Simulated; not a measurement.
# blue phosphorene on TaC(111): work function and capacitance, part 2 of 5

Aim: how a film of blue phosphorene changes the work function of TaC(111), and how thick it looks to a field.

Plane-wave DFT, PBE-D3(BJ), built-in PAW (set soft_1); PAW set soft_1 (the session's first sound run).

So far, work function, upper face (eV): step 2 (the bare metal) 4.68.

## (3) Film on the metal, relaxed, 9 atoms, units 1

System of this step: 1 unit of blue phosphorene on TaC(111). The cell holds 9 atoms: 4 Ta, 3 C and 2 P. Its edges and angles: a = 3.280 Å, b = 3.280 Å, c = 29.826 Å, α = 90.0°, β = 90.0°, γ = 120.0°. Regions: metal, 7 atoms (4 Ta and 3 C); film, 2 atoms (2 P). Vacuum lies along c.

The structure is relaxed first, because levels and dipoles at a surface follow the positions of the outer atoms.

input.yaml reads:

```yaml
crystal:
  lattice:
    - [3.28, 0.0, 0.0]
    - [-1.64, 2.8405633244, 0.0]
    - [0.0, 0.0, 29.8260426893]
  atoms:
    - { symbol: Ta, position: [0.66666667, 0.33333333, 0.301749719] }
    - { symbol: C, position: [0.0, 0.0, 0.3435814093] }
    - { symbol: Ta, position: [0.33333333, 0.66666667, 0.3854130996] }
    - { symbol: C, position: [0.66666667, 0.33333333, 0.42724479] }
    - { symbol: Ta, position: [0.0, 0.0, 0.4690764803] }
    - { symbol: C, position: [0.33333333, 0.66666667, 0.5109081706] }
    - { symbol: Ta, position: [0.66666667, 0.33333333, 0.552739861] }
    - { symbol: P, position: [0.66666667, 0.33333333, 0.6566758753] }
    - { symbol: P, position: [0.33333333, 0.66666667, 0.698250281] }
kpoints:
  mp_grid: { grid: [12, 12, 1] }
hamiltonian:
  xc: pbe
  dispersion: d3bj
  pseudopotentials: { kind: paw, paw: { folder: soft_1 } }
scf:
  occupations: { method: fermi_dirac, width: 0.1 }
  convergence: { dr2_threshold: 1.0e-09 }
efield:
  axis: 3
  dipole_correction: true
  ramp_position: 0.97
  ramp_width: 0.06
relax:
  f_tol: 0.01
  max_steps: 90
  constraints: [{ sites: [0, 1, 2] }]
output:
  write_potential: true
  write_density: true
  volumetric_format: npy
```

The run is started by

```
dft run input.yaml --threads 4 --pin off --max-ram 8192MiB --backend cpu --events-out ev --progress --plain --runs-dir out
```

Numbers of over 12 decimals in the logs are rounded to 6 here.

What it wrote:

```text
[...]
Crystal: 9 atoms, lattice volume = 277.891 Å³
Basis set: ecut = 420 eV, 5523 PW (Γ), exchange–correlation on 48×48×400 points (8 copies of the dense FFT grid, shifted against one another)
Bands: 46, of which v1, the nominal top of the filled ones, is band 37 counted from 1 (36 counted from 0)
Symmetry: 6 space group operations
[...]
k-points: 19 of 144 (time reversal used)
[...]
SCF iter   1: F=—  HF=-42009.495938 eV  |F-HF|=—  |Δ(HF+E_count)|=         —  Δρ=7.73e-2  dr2=5.76e1  ethr=3.10e-3  p=0.000 e·Å  D=4.83e-8 V/Å  ΔV_dip=-0.00 eV  dr2_dipole=1.80e-1  V_vac-E_F(+/−)=6.34/6.34 eV  ⟨swp⟩=9.0  Hψ=4622  notcnv=0
[...]
SCF iter  15: F=-42001.746212 eV  HF=-42001.746212 eV  |F-HF|=6.18e-10  |Δ(HF+E_count)|=   3.86e-9  Δρ=2.87e-7  dr2=5.20e-10  ethr=1.35e-12  p=0.022 e·Å  D=1.45e-2 V/Å  ΔV_dip=-0.43 eV  dr2_dipole=1.65e-11  V_vac-E_F(+/−)=4.30/4.74 eV  ⟨swp⟩=10.5  Hψ=5972  notcnv=0
SCF 1 converged in 15 iterations: F = -42001.746212 eV  dr2 = 5.20e-10
[...]
relax step   1: F+E_penalty+E_count = -42001.74621180 eV  Δ(F+E_penalty+E_count) = +0.000e0 eV  max|allowed force component| = 1.176e0 eV/Å  Δτ_max = 0.0000 Å  (15 SCF iters, accepted)
[...]
SCF iter  12: F=-42002.245123 eV  HF=-42002.245123 eV  |F-HF|=1.09e-10  |Δ(HF+E_count)|=   1.19e-9  Δρ=2.17e-7  dr2=5.92e-10  ethr=1.35e-12  p=0.018 e·Å  D=1.20e-2 V/Å  ΔV_dip=-0.36 eV  dr2_dipole=2.90e-11  V_vac-E_F(+/−)=4.37/4.73 eV  ⟨swp⟩=9.2  Hψ=5285  notcnv=0
SCF 2 converged in 12 iterations: F = -42002.245123 eV  dr2 = 5.92e-10
relax step   2: F+E_penalty+E_count = -42002.24512323 eV  Δ(F+E_penalty+E_count) = -4.989e-1 eV  max|allowed force component| = 9.893e-1 eV/Å  Δτ_max = 0.1948 Å  (12 SCF iters, accepted)
[...]
SCF iter  11: F=-42002.511991 eV  HF=-42002.511991 eV  |F-HF|=4.15e-10  |Δ(HF+E_count)|=   4.87e-9  Δρ=3.24e-7  dr2=3.49e-10  ethr=1.35e-12  p=0.006 e·Å  D=4.13e-3 V/Å  ΔV_dip=-0.12 eV  dr2_dipole=4.50e-11  V_vac-E_F(+/−)=4.60/4.72 eV  ⟨swp⟩=7.7  Hψ=6283  notcnv=0
SCF 3 converged in 11 iterations: F = -42002.511991 eV  dr2 = 3.49e-10
relax step   3: F+E_penalty+E_count = -42002.51199135 eV  Δ(F+E_penalty+E_count) = -2.669e-1 eV  max|allowed force component| = 5.903e-1 eV/Å  Δτ_max = 0.1949 Å  (11 SCF iters, accepted)
[...]
relax step   4: F+E_penalty+E_count = -42002.62919230 eV  Δ(F+E_penalty+E_count) = -1.172e-1 eV  max|allowed force component| = 2.611e-1 eV/Å  Δτ_max = 0.1976 Å  (11 SCF iters, accepted)
[...]
relax step   5: F+E_penalty+E_count = -42002.65394475 eV  Δ(F+E_penalty+E_count) = -2.475e-2 eV  max|allowed force component| = 1.317e-1 eV/Å  Δτ_max = 0.1166 Å  (11 SCF iters, accepted)
[...]
relax step   6: F+E_penalty+E_count = -42002.65467088 eV  Δ(F+E_penalty+E_count) = -7.261e-4 eV  max|allowed force component| = 1.000e-2 eV/Å  Δτ_max = 0.0067 Å  (8 SCF iters, accepted)
[...]
relax step   7: F+E_penalty+E_count = -42002.65466957 eV  Δ(F+E_penalty+E_count) = +1.316e-6 eV  max|allowed force component| = 1.063e-2 eV/Å  Δτ_max = 0.0023 Å  (7 SCF iters, rejected (line search))
SCF iter   1: F=—  HF=-42002.654938 eV  |F-HF|=—  |Δ(HF+E_count)|=         —  Δρ=5.98e-5  dr2=2.88e-5  ethr=3.64e-7  p=0.002 e·Å  D=1.62e-3 V/Å  ΔV_dip=-0.05 eV  dr2_dipole=8.11e-6  V_vac-E_F(+/−)=4.69/4.74 eV  ⟨swp⟩=2.5  Hψ=1619  notcnv=0
[...]
SCF iter   6: F=-42002.654679 eV  HF=-42002.654679 eV  |F-HF|=1.37e-9  |Δ(HF+E_count)|=   3.50e-9  Δρ=3.84e-7  dr2=4.16e-10  ethr=1.35e-12  p=0.003 e·Å  D=1.68e-3 V/Å  ΔV_dip=-0.05 eV  dr2_dipole=2.10e-11  V_vac-E_F(+/−)=4.69/4.74 eV  ⟨swp⟩=10.4  Hψ=6347  notcnv=0
SCF 8 converged in 6 iterations: F = -42002.654679 eV  dr2 = 4.16e-10
relax step   8: F+E_penalty+E_count = -42002.65467879 eV  Δ(F+E_penalty+E_count) = -7.904e-6 eV  max|allowed force component| = 1.337e-4 eV/Å  Δτ_max = 0.0007 Å  (6 SCF iters, accepted)
NSCF: frozen V_eff on 19 k-points
[...]
WARN: The input density's exchange-correlation potential varies sharply where the density is thin. Do not read a vacuum level from v_tot or v_xc, or from such a field of the output density. On a cell that repeats whose density bears no net charge and no dipole along the vacuum's axis use v_es (v_loc + v_h of the components); under efield.dipole_correction with no amplitude use v_es + v_field, which holds any external [...]
SCF converged after 6 iterations
Free energy (F): -42002.654679 eV
[...]
Internal energy: -42002.562742 eV  (E = F + TS)
E sigma→0 (E₀):  -42002.608710 eV
Entropy (-TS):   -0.091937 eV (-10.215 meV/atom)
Fermi energy:    4.446020 eV
Dipole field:    D = 0.001684 V/Å  (p = 0.002586 e·Å, saw-weighted, corrected)
Work function:   Φ+ = 4.6906 eV   Φ− = 4.7409 eV
[...]
--- Forces (eV/Å), atoms counted from 1 ---
  atom   1  Ta     0.00000000    -0.00000000     1.75895003
  atom   2  C     -0.00000000     0.00000000    -1.13494041
  atom   3  Ta    -0.00000000     0.00000000    -0.62397268
  atom   4  C      0.00000000    -0.00000000    -0.00005674
  atom   5  Ta     0.00000000    -0.00000000     0.00010730
  atom   6  C      0.00000000    -0.00000000     0.00005214
  atom   7  Ta     0.00000000     0.00000000    -0.00000910
  atom   8  P      0.00000000     0.00000000    -0.00000466
  atom   9  P      0.00000000    -0.00000000    -0.00013369
  max |Σ_I F_I| component: 7.80e-6 eV/Å
--- Band table (eV; the first three rows and the last of 19) ---
  k-point 0: bands = [... 33 lower, 3.4715, 3.4715, 3.6468, 4.0926, 4.6162, 4.6162, 5.4960, 5.4960, ... 5 higher]
  k-point 1: bands = [... 33 lower, 3.2611, 3.5914, 3.6874, 4.2251, 4.4785, 4.6734, 5.0012, 5.6240, ... 5 higher]
  k-point 2: bands = [... 33 lower, 2.6413, 3.5079, 3.9236, 4.2080, 4.3046, 4.9463, 4.9953, 5.7271, ... 5 higher]
  k-point 18: bands = [... 33 lower, 2.9459, 3.7450, 4.0532, 4.1691, 4.9624, 5.2577, 5.7542, 6.1893, ... 5 higher]
--- Relaxed structure (8 steps of the walk, 7 accepted, 0 SCFs on fresh bases) ---
  F+E_penalty+E_count = -42002.65467879 eV   max|allowed force component| = 1.337e-4 eV/Å
  atoms:
    - { symbol: Ta, position: [0.666667, 0.333333, 0.301749719] }
    - { symbol: C, position: [-3.540834784316654e-17, 1.233581142493413e-17, 0.3435814093] }
    - { symbol: Ta, position: [0.333333, 0.666667, 0.3854130996] }
    - { symbol: C, position: [0.666667, 0.333333, 0.428036] }
    - { symbol: Ta, position: [-3.311449200183655e-17, 1.2335811424933796e-17, 0.471044] }
    - { symbol: C, position: [0.333333, 0.666667, 0.513397] }
    - { symbol: Ta, position: [0.666667, 0.333333, 0.550819] }
    - { symbol: P, position: [0.666667, 0.333333, 0.634186] }
    - { symbol: P, position: [0.333333, 0.666667, 0.675800] }
```

Elapsed: 53 s, on 4 threads of Arm Neoverse V1, shared host; peak memory 0.69 GiB; 3.5 min of CPU time.

Relaxation path:

```csv
step,energy less that of the first step (eV),largest force component (eV/Å)
1,0.0000,1.1756
2,-0.4989,0.9893
3,-0.7658,0.5903
4,-0.8830,0.2611
5,-0.9077,0.1317
6,-0.9085,0.0100
7,-0.9085,0.0106
8,-0.9085,0.0001
```

Relaxation step 7 was tried and not accepted.

The run keeps the 6 symmetry operations that it works with, so distortions that break them were not tested.

The atoms that moved most (Å):

```csv
atom,dx,dy,dz,length
P8,0.000,0.000,-0.671,0.671
P9,0.000,0.000,-0.670,0.670
C6,0.000,0.000,0.074,0.074
Ta5,0.000,0.000,0.059,0.059
Ta7,0.000,0.000,-0.057,0.057
C4,0.000,0.000,0.024,0.024
```

Numbers from this step:

- energy at zero smearing: -42002.6087 eV
- work function, upper face: 4.691 eV
- work function, lower face: 4.741 eV
- dipole along the normal: 0.002586 e·Å
- step between the vacuum levels: -0.05023 eV

Running mean over 2.495 and then 4.44 Å of the planar mean; the ramp of the sawtooth is left out. The electron's electrostatic potential energy less the Fermi level by z:

z (Å), electron's electrostatic potential energy less the Fermi level (eV) and a bar from the least value:
```
      3.5        4.7 ##############################
      4.0        4.7 ##############################
      4.5        4.6 ##############################
      5.0        4.5 #############################
      5.5        4.0 #############################
      6.0        3.0 ###########################
      6.5        1.8 ########################
      7.0        0.2 ######################
      7.5       -1.5 ##################
      8.0       -3.2 ###############
      8.5       -4.9 ############
      9.0       -6.7 #########
      9.5       -8.2 ######
     10.0       -9.4 ###
     10.5      -10.2 ##
     11.0      -10.7 #
     11.5      -10.9 #
     12.0      -10.9 
     12.5      -11.0 
     13.0      -11.1 
     13.5      -11.2 
     14.0      -11.2 
     14.5      -11.0 
     15.0      -10.6 #
     15.5      -10.1 ##
     16.0       -9.4 ###
     16.5       -8.8 ####
     17.0       -8.4 #####
     17.5       -8.2 ######
     18.0       -7.8 ######
     18.5       -7.2 ########
     19.0       -6.4 #########
     19.5       -5.5 ###########
     20.0       -4.5 #############
     20.5       -3.4 ###############
     21.0       -2.2 #################
     21.5       -0.8 ####################
     22.0        0.8 #######################
     22.5        2.2 #########################
     23.0        3.3 ###########################
     23.5        4.1 #############################
     24.0        4.5 ##############################
     24.5        4.6 ##############################
     25.0        4.7 ##############################
     25.5        4.7 ##############################
     26.0        4.7 ##############################
     26.5        4.7 ##############################
```

The relaxation took 8 steps and lowered the energy by 0.91 eV; the largest force on the free atoms ends at 1.3e-4 eV/Å.

The work function is now 4.69 eV, +0.01 eV from the bare metal.

## (4) Single point, 9 atoms, units 1, field 0.1 V/Å

A sawtooth potential applies the field, turning back in the middle of the vacuum. With the dipole correction the typed value is the field outside the slab. The induced dipole is small, so the SCF threshold is tight.

input.yaml reads:

```yaml
crystal:
  lattice:
    - [3.28, 0.0, 0.0]
    - [-1.64, 2.8405633244, 0.0]
    - [0.0, 0.0, 29.8260426893]
  atoms:
    - { symbol: Ta, position: [0.6666666667, 0.3333333333, 0.301749719] }
    - { symbol: C, position: [0.0, 0.0, 0.3435814093] }
    - { symbol: Ta, position: [0.3333333333, 0.6666666667, 0.3854130996] }
    - { symbol: C, position: [0.6666666667, 0.3333333333, 0.4280360588] }
    - { symbol: Ta, position: [0.0, 0.0, 0.4710442068] }
    - { symbol: C, position: [0.3333333333, 0.6666666667, 0.5133974184] }
    - { symbol: Ta, position: [0.6666666667, 0.3333333333, 0.5508187689] }
    - { symbol: P, position: [0.6666666667, 0.3333333333, 0.6341856581] }
    - { symbol: P, position: [0.3333333333, 0.6666666667, 0.6757999375] }
kpoints:
  mp_grid: { grid: [12, 12, 1] }
hamiltonian:
  xc: pbe
  dispersion: d3bj
  pseudopotentials: { kind: paw, paw: { folder: soft_1 } }
scf:
  occupations: { method: fermi_dirac, width: 0.1 }
  convergence: { dr2_threshold: 1.0e-10 }
efield:
  axis: 3
  dipole_correction: true
  ramp_position: 0.9363
  ramp_width: 0.0838
  amplitude: 0.1
output:
  write_potential: true
  write_density: true
  volumetric_format: npy
```

What it wrote:

```text
[...]
Crystal: 9 atoms, lattice volume = 277.891 Å³
Basis set: ecut = 420 eV, 5523 PW (Γ)
Bands: 46, of which v1, the nominal top of the filled ones, is band 37 counted from 1 (36 counted from 0)
Symmetry: 6 space group operations
[...]
k-points: 19 of 144 (time reversal used)
[...]
SCF iter   1: F=—  HF=-42010.208744 eV  |F-HF|=—  |Δ(HF+E_count)|=         —  Δρ=7.68e-2  dr2=5.71e1  ethr=3.10e-3  p=0.072 e·Å  D=4.70e-2 V/Å  ΔV_dip=-1.40 eV  dr2_dipole=1.13e0  V_vac-E_F(+/−)=7.10/5.83 eV  ⟨swp⟩=9.5  Hψ=4736  notcnv=0
[...]
SCF iter  17: F=-42002.658680 eV  HF=-42002.658680 eV  |F-HF|=9.46e-11  |Δ(HF+E_count)|=  2.18e-11  Δρ=3.32e-8  dr2=2.34e-12  ethr=1.00e-12  p=0.076 e·Å  D=4.96e-2 V/Å  ΔV_dip=-1.48 eV  dr2_dipole=4.46e-13  V_vac-E_F(+/−)=5.30/4.11 eV  ⟨swp⟩=1.3  Hψ=1897  notcnv=0
SCF 1 converged in 17 iterations: F = -42002.658680 eV  dr2 = 2.34e-12
[...]
SCF converged after 17 iterations
Free energy (F): -42002.658680 eV
[...]
Internal energy: -42002.566854 eV  (E = F + TS)
E sigma→0 (E₀):  -42002.612767 eV
Entropy (-TS):   -0.091826 eV (-10.203 meV/atom)
Fermi energy:    4.433834 eV
Dipole field:    D = 0.049636 V/Å  (p = 0.076227 e·Å, saw-weighted, corrected)
Work function:   not extracted (applied field tilts the vacuum); planar V_es + V_field profile in the machine report
[...]
--- Band table (eV; the first three rows and the last of 19) ---
  k-point 0: bands = [... 33 lower, 3.4610, 3.4610, 3.6245, 4.0735, 4.6058, 4.6058, 5.4856, 5.4856, ... 5 higher]
  k-point 1: bands = [... 33 lower, 3.2501, 3.5706, 3.6769, 4.2077, 4.4678, 4.6630, 4.9891, 5.6137, ... 5 higher]
  k-point 2: bands = [... 33 lower, 2.6305, 3.4894, 3.9141, 4.1977, 4.2934, 4.9359, 4.9760, 5.7246, ... 5 higher]
  k-point 18: bands = [... 33 lower, 2.9409, 3.7328, 4.0484, 4.1565, 4.9592, 5.2477, 5.7430, 6.1780, ... 5 higher]
```

Wall time 14 s (4 threads); peak memory 0.69 GiB; 53 s of CPU time.

This step gave:

- energy at zero smearing: -42002.6128 eV
- dipole along the normal: 0.07623 e·Å

The dipole is 0.0762 e·Å.

## (5) Single point, 9 atoms, units 1, field -0.1 V/Å

Changes to input.yaml since step 4:

```diff
@@ -29,3 +29,3 @@
   ramp_width: 0.0838
-  amplitude: 0.1
+  amplitude: -0.1
 output:
```

What it wrote:

```text
[...]
Crystal: 9 atoms, lattice volume = 277.891 Å³
Basis set: ecut = 420 eV, 5523 PW (Γ)
Bands: 46, of which v1, the nominal top of the filled ones, is band 37 counted from 1 (36 counted from 0)
Symmetry: 6 space group operations
[...]
k-points: 19 of 144 (time reversal used)
[...]
SCF iter   1: F=—  HF=-42010.240580 eV  |F-HF|=—  |Δ(HF+E_count)|=         —  Δρ=7.68e-2  dr2=5.78e1  ethr=3.10e-3  p=-0.072 e·Å  D=-4.70e-2 V/Å  ΔV_dip=1.40 eV  dr2_dipole=1.21e0  V_vac-E_F(+/−)=5.85/7.12 eV  ⟨swp⟩=9.4  Hψ=4735  notcnv=0
[...]
SCF iter  16: F=-42002.658162 eV  HF=-42002.658162 eV  |F-HF|=5.82e-11  |Δ(HF+E_count)|=  1.46e-11  Δρ=7.26e-8  dr2=5.28e-11  ethr=1.00e-12  p=-0.071 e·Å  D=-4.62e-2 V/Å  ΔV_dip=1.38 eV  dr2_dipole=2.32e-12  V_vac-E_F(+/−)=4.02/5.32 eV  ⟨swp⟩=8.7  Hψ=2998  notcnv=0
SCF 1 converged in 16 iterations: F = -42002.658162 eV  dr2 = 5.28e-11
[...]
SCF converged after 16 iterations
Free energy (F): -42002.658162 eV
[...]
Internal energy: -42002.566077 eV  (E = F + TS)
E sigma→0 (E₀):  -42002.612120 eV
Entropy (-TS):   -0.092084 eV (-10.232 meV/atom)
Fermi energy:    4.455089 eV
Dipole field:    D = -0.046238 V/Å  (p = -0.071008 e·Å, saw-weighted, corrected)
Work function:   not extracted (applied field tilts the vacuum); planar V_es + V_field profile in the machine report
[...]
--- Band table (eV; the first three rows and the last of 19) ---
  k-point 0: bands = [... 33 lower, 3.4789, 3.4789, 3.6654, 4.1090, 4.6234, 4.6234, 5.5034, 5.5034, ... 5 higher]
  k-point 1: bands = [... 33 lower, 3.2689, 3.6087, 3.6947, 4.2395, 4.4862, 4.6807, 5.0101, 5.6311, ... 5 higher]
  k-point 2: bands = [... 33 lower, 2.6489, 3.5230, 3.9300, 4.2151, 4.3126, 4.9535, 5.0114, 5.7266, ... 5 higher]
  k-point 18: bands = [... 33 lower, 2.9478, 3.7540, 4.0550, 4.1785, 4.9625, 5.2647, 5.7624, 6.1974, ... 5 higher]
```

The job ended after 13 s (4 threads; peak memory 0.69 GiB; 50 s of CPU time).

This step gave:

```
energy at zero smearing : -42002.6121 eV
dipole along the normal : -0.07101 e·Å
```

The dipole is -0.0710 e·Å.

## (6) Response with the atoms held, 9 atoms, units 1

This step: plane-wave DFT, PBE-D3(BJ), built-in PAW (set soft_1); a film on a metal in a field, atoms held; PAW set soft_1.

The two fields give this film's response with the atoms held: the electronic part.

This step gave:

* equivalent conductor thickness p/(ε₀AE): 14.30 Å
* distance between the outer atoms: 11.16 Å
* vacuum-equivalent thickness: -1.104 Å
* film thickness: 3.728 Å

Local field over the applied field, running mean. From the potentials at -0.1 and 0.1 V/Å; running mean over 2.495 and then 4.44 Å. Table of local field over applied field by z:

z (Å), local field over applied field and a bar from the least value:
```
      4.5      0.938 #############################
      5.0      0.884 ###########################
      5.5      0.809 #########################
      6.0      0.715 ######################
      6.5      0.607 ###################
      7.0      0.494 ###############
      7.5      0.383 ############
      8.0      0.278 #########
      8.5      0.184 ######
      9.0      0.107 ###
      9.5      0.051 ##
     10.0      0.017 #
     10.5      0.002 
     11.0     -0.001 
     11.5      0.002 
     12.0      0.005 
     12.5      0.006 
     13.0      0.006 
     13.5      0.007 
     14.0      0.007 
     14.5      0.008 
     15.0      0.009 
     15.5      0.011 
     16.0      0.014 
     16.5      0.016 #
     17.0      0.019 #
     17.5      0.023 #
     18.0      0.033 #
     18.5      0.054 ##
     19.0      0.095 ###
     19.5      0.154 #####
     20.0      0.231 #######
     20.5      0.324 ##########
     21.0      0.427 #############
     21.5      0.533 ################
     22.0      0.639 ####################
     22.5      0.740 #######################
     23.0      0.827 ##########################
     23.5      0.896 ############################
     24.0      0.945 #############################
     24.5      0.972 ##############################
     25.0      0.904 ############################
```

Electrons, planar mean, per unit field. The induced electron density by z:

```csv
z (Å),induced electron density (e/Å³ per V/Å)
4.5,6.3e-5
5.0,1.6e-4
5.5,3.7e-4
6.0,8.2e-4
6.5,0.00169
7.0,0.00292
7.5,0.00370
8.0,0.00258
8.5,-9.3e-4
9.0,-3.4e-4
9.5,-1.5e-4
10.0,1.3e-5
10.5,1.9e-5
11.0,3.9e-5
11.5,-1.5e-4
12.0,2.7e-5
12.5,3.9e-6
13.0,5.3e-5
13.5,-8.2e-5
14.0,2.3e-4
14.5,-1.7e-4
15.0,-3.7e-5
15.5,-1.7e-5
16.0,-1.4e-4
16.5,2.9e-4
17.0,-2.5e-4
17.5,2.2e-5
18.0,-2.8e-4
18.5,-2.8e-4
19.0,9.8e-4
19.5,-2.4e-4
20.0,-0.00109
20.5,-7.9e-4
21.0,-0.00306
21.5,-0.00322
22.0,-0.00177
22.5,-7.4e-4
23.0,-2.8e-4
23.5,-9.7e-5
24.0,-3.1e-5
24.5,-9.5e-6
25.0,-2.8e-6
```

By hand: between -0.1 and 0.1 V/Å the dipole changes by 0.1472 e·Å, a slope of 0.7362 e·Å²/V. A perfect conductor of thickness t has p = ε₀AEt, so t = 180.95 × 0.7362 / 9.317 = 14.30 Å (e/ε₀ = 180.95 V·Å, A in Å²).

From the metal's top layer to the film's top atom it is 3.7 Å, gap included. Seen from far outside, the potential is that of a bare conductor whose surface lies 1.10 Å over the top atom: the vacuum-equivalent thickness, -1.10 Å.

(Part 2 of 5 ends here.)

[Logs are printed without paths, hosts, clocks, repeated set-up lines and the standing remarks that a program may print on its own settings, such as how far it seeks lower states.]

[Hosts, paths, dates, database ids (printed as entryN), source tags and the programs' standing remarks are cut or masked in the printed files.]

[Maps of the electrostatic potential energy from the program leave out the sawtooth potential of an applied field or a dipole correction, so their vacuum need not be flat; planar profiles and work functions include it.]
